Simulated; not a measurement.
**GeCl2 (model cell, started as rutile): following an unstable mode**

Which phase does GeCl2 (model cell, started as rutile) fall into along its unstable mode, and how much energy does it gain?

Method: DFT r2SCAN, scalar-relativistic, plane waves, PAW.

The structure was built from a prototype and need not be the compound's stable phase.

### Step 1. Set-up

Symmetry: P4_2/mnm, No. 136, tetragonal system. The conventional cell has a = 6.321 Å, b = 6.321 Å, c = 3.945 Å, α = 90.00°, β = 90.00°, γ = 90.00°. Ge has 6 Cl at 2.67 Å nearest. Nearest to Cl lie 3 Ge at 2.67 Å. Farther neighbours and most contacts between anions are not listed.

### Step 2. Response at finite wavevector

The cell comes from relaxations at this level that are not shown. The mesh has a single point along some directions, so zone-edge points there are not solved. Linear response on a 1×1×2 q mesh gives force constants as far as a supercell of that size would, and the tensors from the zone-centre run are typed in so that the long-range dipole term is interpolated apart.

input.yaml reads:

```yaml
crystal:
  lattice:
    - [6.3207850091, 0.0, 0.0]
    - [0.0, 6.3207850091, 0.0]
    - [0.0, 0.0, 3.9452370847]
  atoms:
    - { symbol: Ge, position: [0.0, 0.0, 0.0] }
    - { symbol: Ge, position: [0.5, 0.5, 0.5] }
    - { symbol: Cl, position: [0.2986439101, 0.2986439101, 0.0] }
    - { symbol: Cl, position: [0.7013560899, 0.7013560899, 0.0] }
    - { symbol: Cl, position: [0.7986439101, 0.2013560899, 0.5] }
    - { symbol: Cl, position: [0.2013560899, 0.7986439101, 0.5] }
kpoints:
  mp_grid: { grid: [4, 4, 8] }
hamiltonian:
  xc: r2scan
scf:
  occupations: { method: fixed }
output:
  eigenvalues: true
phonons:
  method: dfpt
  qmesh: [1, 1, 2]
  temperatures: { t_max: 1000, t_step: 50 }
  qpath:
    path:
      - [[0.0, 0.0, 0.0], [0.0, 0.5, 0.0], [0.5, 0.5, 0.0], [0.0, 0.0, 0.0], [0.0, 0.0, 0.5], [0.0, 0.5, 0.5], [0.5, 0.5, 0.5], [0.0, 0.0, 0.5]]
      - [[0.0, 0.5, 0.0], [0.0, 0.5, 0.5]]
      - [[0.5, 0.5, 0.0], [0.5, 0.5, 0.5]]
    npoints: 10
  non_analytic_term:
    high_frequency_dielectric_tensor: [[5.5075, 0.0, 0.0], [0.0, 5.5075, 0.0], [0.0, 0.0, 5.1782]]
    born_effective_charges:
      - { species: Ge, tensor: [[4.0385, 0.7144, 0.0], [0.7144, 4.0385, 0.0], [0.0, 0.0, 4.1972]] }
      - { species: Ge, tensor: [[4.0385, -0.7144, 0.0], [-0.7144, 4.0385, 0.0], [0.0, 0.0, 4.1972]] }
      - { species: Cl, tensor: [[-2.0193, -1.7481, 0.0], [-1.7481, -2.0193, 0.0], [0.0, 0.0, -2.0986]] }
      - { species: Cl, tensor: [[-2.0193, -1.7481, 0.0], [-1.7481, -2.0193, 0.0], [0.0, 0.0, -2.0986]] }
      - { species: Cl, tensor: [[-2.0193, 1.7481, 0.0], [1.7481, -2.0193, 0.0], [0.0, 0.0, -2.0986]] }
      - { species: Cl, tensor: [[-2.0193, 1.7481, 0.0], [1.7481, -2.0193, 0.0], [0.0, 0.0, -2.0986]] }
    source: "zone-centre run at this cell"
```

On the command line:

```
$ dft run input.yaml --threads 8 --pin off --max-ram 14336MiB --backend cpu --events-out ev --progress --plain --runs-dir out
```

Numbers of over 12 decimals in the logs are rounded to 6 here.

Output:

```text
Warning: phonons: the dynamical matrix that this run interpolates holds no multipole term above the dipole-dipole one, and a site of this crystal is no centre of inversion, so its interpolated transverse optical and acoustic branches and sound speeds can stay off near Gamma, and the density of states and the thermodynamics with them. What a run solves at a wave vector of phonons.qpoints, Gamma apart, where the deck admits one, is free of this, and under fd what a larger phonons.supercell samples
Engine: dft, aarch64-unknown-linux-gnu
Pseudopotentials: kind: paw
Pseudopotential: Ge, paw, valence charge 14, recommended cutoff 500 eV (meta_gga), Ge.paw
Pseudopotential: Cl, paw, valence charge 7, recommended cutoff 500 eV (meta_gga), Cl.paw
Functional definition: r2SCAN
  parameter k0 = 0.174
  parameter k1 = 0.065
  parameter a1 = 4.9479
  exchange = r2scan_x(k0 = k0, k1 = k1, a1 = a1)
  correlation = r2scan_c
Crystal: 6 atoms, lattice volume = 157.621 Å³
Basis set: ecut = 500 eV, 4059 PW (Γ), exchange–correlation on 240×240×150 points (125 copies of the dense FFT grid, shifted against one another)
Bands: 34, of which v1, the nominal top of the filled ones, is band 28 counted from 1 (27 counted from 0)
Symmetry: 16 space group operations
k-points: 68 of 128 (irreducible under 1 space group operation, time reversal used)
Non-local potential: Ge, projectors of the file, l = 0: 2, l = 1: 2, l = 2: 3, l = 3: 1
Non-local potential: Cl, projectors of the file, l = 0: 2, l = 1: 2, l = 2: 2
PAW form: soft (Blöchl's): semilocal exchange-correlation on the pseudo side does not see the compensation charge
PAW frozen core: Ge, regenerated for the run's functional (the file was generated under x = pbe(κ = 0.804, μ = 0.219515), c = pbe(β = 0.066725))
PAW frozen core: Cl, regenerated for the run's functional (the file was generated under x = pbe(κ = 0.804, μ = 0.219515), c = pbe(β = 0.066725))
PAW one-centre angular grid: Ge, 590 points (default); XC on 160 Gauss nodes
PAW one-centre angular grid: Cl, 302 points (default); XC on 160 Gauss nodes
Initial density: superposition of atomic densities (neutral atoms: chi_scale 0, normalization atom), corrected by the library's trained network
Initial wavefunctions: pseudopotential atomic-orbital guess
Functional: x = r2scan, c = r2scan; τ floored in thin density (d = 2e-4 eV/Å³)
SCF iter   1: F=—  HF=-12944.699734 eV  |F-HF|=—  |Δ(HF+E_count)|=         —  Δρ=4.69e-3  dr2=1.73e-2  dr2_τ=7.53e-3  ethr=1.77e-3  ⟨swp⟩=5.0  Hψ=8247  notcnv=0  defer=263
preconditioner: auto → Resta (q_TF=auto, 2.296 Å⁻¹)  ε∞=3.9  [insulator: Δε(μ)=2.165 eV  Ē_g=10.417 eV  n_scr=38 (ndim 8)  ℏωp=17.7 eV  f_vac=0.105  ε∞_Penn≈3.9]
SCF iter   2: F=—  HF=-12944.716385 eV  |F-HF|=—  |Δ(HF+E_count)|=   1.67e-2  Δρ=2.30e-3  dr2=6.37e-3  dr2_τ=1.29e-4  ethr=3.09e-5  ⟨swp⟩=2.0  Hψ=4904  notcnv=0  defer=266
SCF iter   3: F=—  HF=-12944.716246 eV  |F-HF|=—  |Δ(HF+E_count)|=   1.40e-4  Δρ=1.01e-3  dr2=1.31e-3  dr2_τ=2.81e-5  ethr=1.14e-5  ⟨swp⟩=2.3  Hψ=2703  notcnv=0  defer=270
SCF iter   4: F=—  HF=-12944.716270 eV  |F-HF|=—  |Δ(HF+E_count)|=   2.39e-5  Δρ=1.27e-4  dr2=1.60e-5  dr2_τ=1.01e-6  ethr=2.34e-6  ⟨swp⟩=2.0  Hψ=3286  notcnv=0  defer=270
SCF iter   5: F=—  HF=-12944.716282 eV  |F-HF|=—  |Δ(HF+E_count)|=   1.30e-5  Δρ=3.16e-5  dr2=2.93e-6  dr2_τ=3.71e-7  ethr=2.86e-8  ⟨swp⟩=2.0  Hψ=3420  notcnv=0  defer=116
SCF iter   6: F=—  HF=-12944.716356 eV  |F-HF|=—  |Δ(HF+E_count)|=   7.38e-5  Δρ=8.22e-6  dr2=2.28e-7  dr2_τ=2.92e-9  ethr=5.24e-9  ⟨swp⟩=2.0  Hψ=3149  notcnv=0  defer=116
SCF iter   7: F=—  HF=-12944.716356 eV  |F-HF|=—  |Δ(HF+E_count)|=   1.53e-7  Δρ=2.39e-6  dr2=1.45e-8  dr2_τ=3.23e-10  ethr=4.08e-10  ⟨swp⟩=2.0  Hψ=4100  notcnv=0  defer=116
SCF iter   8: F=—  HF=-12944.716356 eV  |F-HF|=—  |Δ(HF+E_count)|=   1.43e-8  Δρ=4.52e-7  dr2=3.51e-10  dr2_τ=1.30e-11  ethr=2.59e-11  ⟨swp⟩=2.0  Hψ=4100  notcnv=0  defer=116
SCF iter   9: F=—  HF=-12944.716356 eV  |F-HF|=—  |Δ(HF+E_count)|=  6.15e-10  Δρ=8.68e-8  dr2=1.53e-11  dr2_τ=8.31e-13  ethr=1.00e-12  ⟨swp⟩=2.0  Hψ=4100  notcnv=0  defer=116
SCF iter  10: F=-12944.716356 eV  HF=-12944.716356 eV  |F-HF|=0.00e0  |Δ(HF+E_count)|=  1.82e-11  Δρ=1.78e-8  dr2=6.40e-13  dr2_τ=2.72e-14  ethr=1.00e-12  ⟨swp⟩=11.5  Hψ=12102  notcnv=0
SCF 1 converged in 10 iterations: F = -12944.716356 eV  dr2 = 6.40e-13
  greatest PAW one-centre occupation: 0.998 electrons in one spin orbital (limit 2), on the Ge atom at site 0 (counted from 0), in its partial waves of l = 2
DFPT response loops at Γ: preconditioner auto → Resta (q_TF=auto, 2.296 Å⁻¹)  ε∞=5.2 (no band partly filled); β = 1.00, the filter's whole step (`scf.mixing.beta` (0.50) is not read by the response loops at its default; to damp them type it under 1.00, their step now; it binds the ground state too); Broyden in place of MSR1
NSCF: frozen V_eff on 30 k-points
NSCF: frozen V_eff on 100 k-points
DFPT response loops at q = (0, 0, -0.5) (fractional): mixed as the last ones told, above
SCF converged after 10 iterations
Free energy (F): -12944.716356 eV
Harris-Foulkes:  -12944.716356 eV  (|F-HF|=0.00e0)
Internal energy: -12944.716356 eV  (E = F + TS)
E sigma→0 (E₀):  -12944.716356 eV
Fermi energy:    3.298500 eV
--- Per-component energies (eV) ---
  E_band       = -545.813616
  E_kinetic    = 855.329851
  E_local      = -6642.206700  (includes V_loc(G=0)·N_el)
  E_nonlocal   = 937.986384
  E_hartree    = 2768.162021
  E_xc         = -551.045601
  E_vxc        = -669.939449  (∫ρ·V_xc dr)
  E_paw        = -6716.527123  (= ΣΔE_a)
  E_vpaw       = -599.493011  (= ΣTr[D̂ρ^β])
  E_aug_tail   = 0.000175  (compensation charges beyond the density's cutoff)
  E_vtau       = 36.185113  (kinetic-family band-sum trace: ∫τ·v_τ [+ j·A + Jᵃ·Aᵃ] dr)
  E_ewald      = -3593.698206
  E_core_change = -2.717159  (= ΣΔE_core)
  E_smearing   = -0.000000  (= −TS)
  E_closure    = -0.000000  (closes the sum)
  Σ components = -12944.716356   (vs F -12944.716356, Δ=0.00e0)
--- Band table (eV; the first three rows and the last of 68) ---
  k-point 0: bands = [... 24 lower, 1.2201, 1.2201, 1.6245, 3.1542, 5.6757, 5.6757, 6.3360, 8.2225, ... 2 higher]
  k-point 1: bands = [... 24 lower, 1.2006, 1.2006, 1.5628, 3.2864, 6.0615, 6.0615, 6.3477, 8.2420, ... 2 higher]
  k-point 2: bands = [... 24 lower, 1.0870, 1.3776, 1.5784, 3.2985, 6.5984, 6.8032, 6.8032, 8.2779, ... 2 higher]
  k-point 67: bands = [... 24 lower, 1.0435, 1.0435, 1.7832, 1.7832, 7.4029, 7.4029, 7.6137, 7.6137, ... 2 higher]
--- Phonons (Γ-DFPT): 4 representative perturbations + reference, on 68 of 128 k-points (Σ response iterations 29) ---
  k mesh reduced under 1 symmetry operation, with k and −k counted as one. Each operation leaves every solved perturbation unchanged. A smaller set is not considered because the functional reads the kinetic-energy density
  ASR residual: 1.314e-4 → 0.000e0 eV/Å²; symmetrization residual: 2.435e-5 eV/Å²
  ASR residual per site (eV/Å²): 1.31e-4 1.31e-4 1.38e-5 1.38e-5 1.38e-5 1.38e-5
  Γ frequencies (cm⁻¹): -100.87 -100.87 -98.53 -19.14 0.00 0.00 0.00 16.50 70.51 77.90 77.90 106.97 150.37 150.37 177.68 177.68 199.12 246.93
--- Phonons (arbitrary-q DFPT): 2 irreducible q on the 1×1×2 mesh ---
  q = [0.0000, 0.0000, 0.0000] (star 1, of the zone-centre solve; hermiticity 1.33e-5, symmetrization 3.36e-8): -100.87 -100.87 -98.53 -19.14 0.00 0.00 0.00 16.50 70.51 77.90 77.90 106.97 150.37 150.37 177.68 177.68 199.12 246.93
  q = [0.0000, 0.0000, -0.5000] (star 1, 4 solved perturbations in 170 linear systems a pass and spin channel, the states on 50 of 128 k-point pairs; hermiticity 1.68e-6, symmetrization 1.70e-12): -104.71 -104.71 64.15 64.15 76.17 76.17 79.47 79.47 84.11 84.11 123.56 123.56 136.92 136.92 141.84 141.84 209.56 209.56
  sum rule: each row above includes the acoustic sum rule's correction from the zone centre's row sums; it moved no ω² by more than (0.73 cm⁻¹)²
  mesh force constants: q→R imaginary residual 0.00e0; ASR residual 1.314e-4 → 0.000e0 eV/Å²; symmetrization residual 1.998e-15 eV/Å²
  interpolated dispersion: 94 rows × 18 modes
  density of states and harmonic sums: on the 10×10×16 q-mesh, interpolated from the force constants of a 1×1×2 supercell (with the dipole–dipole term of supplied tensors)
  largest difference from the sums on the solved wave vectors: F 4.05e-1 eV, S 5.71e-4 and C_V 1.65e-4 eV/K
  zero-point energy: 0.110428 eV/cell   skipped modes (ω ≤ 0): 501, of them read as no rigid motion or as one in doubt: 498 (2.582e0 modes/cell left out, lowest -104.71 cm⁻¹)   left out of the sums: 1.44e-1 of the cell's modes: C_V's classical limit lies that fraction below 3 k_B per atom; for a crystal, a wire or a layer, F and S can be off by more, and a phonons.interpolated_qmesh denser along its periods is the remedy for the sampling
```

Elapsed: 4.8 min, on 8 threads of Arm Neoverse N1, shared host; peak memory 3.6 GiB.

This step gave:

| Quantity | Value |
| --- | --- |
| gap on the k-mesh | 2.197 eV |
| volume per atom | 26.27 Å³ |
| sum-rule residual before enforcement | 1.31e-4 eV/Å² |
| point group | 4/mmm |
| highest optical mode at the zone centre (no LO-TO term) | 246.9 cm⁻¹ |
| lowest optical zone-centre mode | -100.9 cm⁻¹ |
| lowest mode on the q mesh (acoustic modes at Γ apart) | -104.7 cm⁻¹ |
| highest frequency at a solved wavevector (no LO-TO term at Γ) | 246.9 cm⁻¹ |

Frequencies (cm⁻¹) solved at each irreducible wavevector; negative means imaginary. Frequencies by wavevector, by row:

```tsv
q in reciprocal lattice units	star	mode 1	mode 2	mode 3	mode 4	mode 16	mode 17	mode 18
0 0 0	1	-100.9	-100.9	-98.5	-19.1	177.7	199.1	246.9
0 0 -0.5	1	-104.7	-104.7	64.2	64.2	141.8	209.6	209.6
```

Symmetry leaves 2 wavevectors to solve. The lowest mode among them, the acoustic zeros apart, lies at q = (0, 0, -0.5) and is imaginary, 104.7i cm⁻¹, so the energy falls along it.

### Step 3. The mode frozen in, largest atomic shift 0 Å

The mode followed lies at Γ with frequency 100.9i cm⁻¹ and is 2-fold degenerate, one of the unstable modes though not the softest. At small amplitude the distorted cell has space group no. 6 by a symmetry search on the positions. The undistorted cell that holds it gives the zero of energy on the same k mesh.

input.yaml, the sections that differ from step 2:

```yaml
scf:
  occupations: { method: gaussian, width: 0.02 }
output:
  forces: true
  stress: true
  eigenvalues: true
# crystal, kpoints, hamiltonian: as in step 2
# phonons: removed
```

Output:

```text
[...]
Crystal: 6 atoms, lattice volume = 157.621 Å³
Basis set: ecut = 500 eV, 4059 PW (Γ), exchange–correlation on 192×192×120 points (64 copies of the dense FFT grid, shifted against one another)
Bands: 34, of which v1, the nominal top of the filled ones, is band 28 counted from 1 (27 counted from 0)
Symmetry: 16 space group operations
[...]
k-points: 30 of 128
[...]
k-point 0: bands = [... 24 lower, 1.2201, 1.2201, 1.6245, 3.1542, 5.6757, 5.6757, 6.3360, 8.2225, ... 1 higher]
  k-point 1: bands = [... 24 lower, 1.2006, 1.2006, 1.5628, 3.2864, 6.0615, 6.0615, 6.3477, 8.2420, ... 1 higher]
  k-point 2: bands = [... 24 lower, 1.0870, 1.3777, 1.5784, 3.2985, 6.5984, 6.8032, 6.8032, 8.2779, ... 1 higher]
  k-point 29: bands = [... 24 lower, 1.0435, 1.0435, 1.7833, 1.7833, 7.4029, 7.4029, 7.6137, 7.6137, ... 1 higher]
[key lines of the parts left out:]
SCF converged after 7 iterations
Free energy (F): -12944.716357 eV
Fermi energy:    4.396804 eV
P = ⅓ Tr σ = 0.0017 GPa (0.017 kbar)
```

Run time: 4.6 s. Hardware: 8 threads; peak memory 0.99 GiB.

Numbers from this step:

| Quantity | Value |
| --- | --- |
| pressure | 0.001656 GPa |
| energy from the undistorted cell | 0 meV/atom |

At this level the gap is 2.20 eV on the k-mesh of the self-consistent run, which can miss the band edges.

### Step 4. The mode frozen in, largest atomic shift 0.14 Å

The atoms are moved along the unstable eigenvector, the largest shift by 0.14 Å, with the cell fixed.

input.yaml, the sections that differ from step 3:

```yaml
crystal:
  lattice:
    - [6.3207850091, 0.0, 0.0]
    - [0.0, 6.3207850091, 0.0]
    - [0.0, 0.0, 3.9452370847]
  atoms:
    - { symbol: Ge, position: [0.0114593872, 0.0068370843, 0.0] }
    - { symbol: Ge, position: [0.5131577743, 0.4905896233, 0.5] }
    - { symbol: Cl, position: [0.2876702308, 0.2843186011, 0.0] }
    - { symbol: Cl, position: [0.6903824107, 0.6870307809, 0.0] }
    - { symbol: Cl, position: [0.7843997552, 0.2183174811, 0.5] }
    - { symbol: Cl, position: [0.187111935, 0.8156053012, 0.5] }
# kpoints, hamiltonian, scf, output: as in step 3
```

Output:

```text
[...]
Crystal: 6 atoms, lattice volume = 157.621 Å³
Basis set: ecut = 500 eV, 4059 PW (Γ), exchange–correlation on 192×192×120 points (64 copies of the dense FFT grid, shifted against one another)
Bands: 34, of which v1, the nominal top of the filled ones, is band 28 counted from 1 (27 counted from 0)
Symmetry: 2 space group operations
[...]
k-point 0: bands = [... 24 lower, 1.1712, 1.2144, 1.5629, 3.1663, 5.6765, 5.7226, 6.4305, 8.4109, ... 1 higher]
  k-point 1: bands = [... 24 lower, 1.1568, 1.3626, 1.5136, 3.3000, 6.0279, 6.1132, 6.4843, 8.3973, ... 1 higher]
  k-point 2: bands = [... 24 lower, 1.0443, 1.3373, 1.6998, 3.3187, 6.5973, 6.9112, 6.9554, 8.3418, ... 1 higher]
  k-point 49: bands = [... 24 lower, 1.0220, 1.0485, 1.7868, 1.8650, 7.5119, 7.5695, 7.6873, 7.6965, ... 1 higher]
[key lines of the parts left out:]
SCF converged after 7 iterations
Free energy (F): -12944.760515 eV
Fermi energy:    4.497659 eV
P = ⅓ Tr σ = 0.9573 GPa (9.573 kbar)
```

Elapsed: 10 s, on 8 threads; peak memory 0.9 GiB.

This step gave:

```
pressure                         : 0.9573 GPa
gap on the k-mesh                : 2.358 eV
energy from the undistorted cell : -7.36 meV/atom
```

The energy, extrapolated to zero smearing, is -7.36 meV/atom against the undistorted cell.

The run ends at a pressure of 0.96 GPa, with forces up to 0.14 eV/Å.

### Step 5. Energy along the mode, all amplitudes (two of the runs are shown above)

An imaginary frequency means negative curvature, so the energy should fall and then rise again as anharmonic terms take over.

Numbers from this step:

* depth at the lowest point sampled: 7.36 meV/atom
* largest atomic shift at that point: 0.14 Å

Table of energy from the parent by largest atomic shift:

```tsv
largest atomic shift (Å)	energy from the parent (meV/atom)
0.000	0
0.040	-0.888
0.080	-3.24
0.140	-7.36
0.220	-4.59
0.320	44.0
```

Displacement at unit largest shift by atom:

```tsv
atom	x (Å)	y (Å)	z (Å)	size
Ge1	0.52	0.31	0.00	0.60
Ge2	0.59	-0.42	0.00	0.73
Cl3	-0.49	-0.65	0.00	0.81
Cl4	-0.49	-0.65	0.00	0.81
Cl5	-0.64	0.77	0.00	1.00
Cl6	-0.64	0.77	0.00	1.00
```

The lowest of the steps tried is at 0.14 Å, 7.36 meV/atom below the parent; the bottom of the well need not coincide with a step.

(Part 1 of 3 ends here.)

[Logs are printed without paths, hosts, clocks, repeated set-up lines and the standing remarks that a program may print on its own settings, such as how far it seeks lower states.]

[Hosts, paths, dates, database ids (printed as entryN), source tags and the programs' standing remarks are cut or masked in the printed files.]
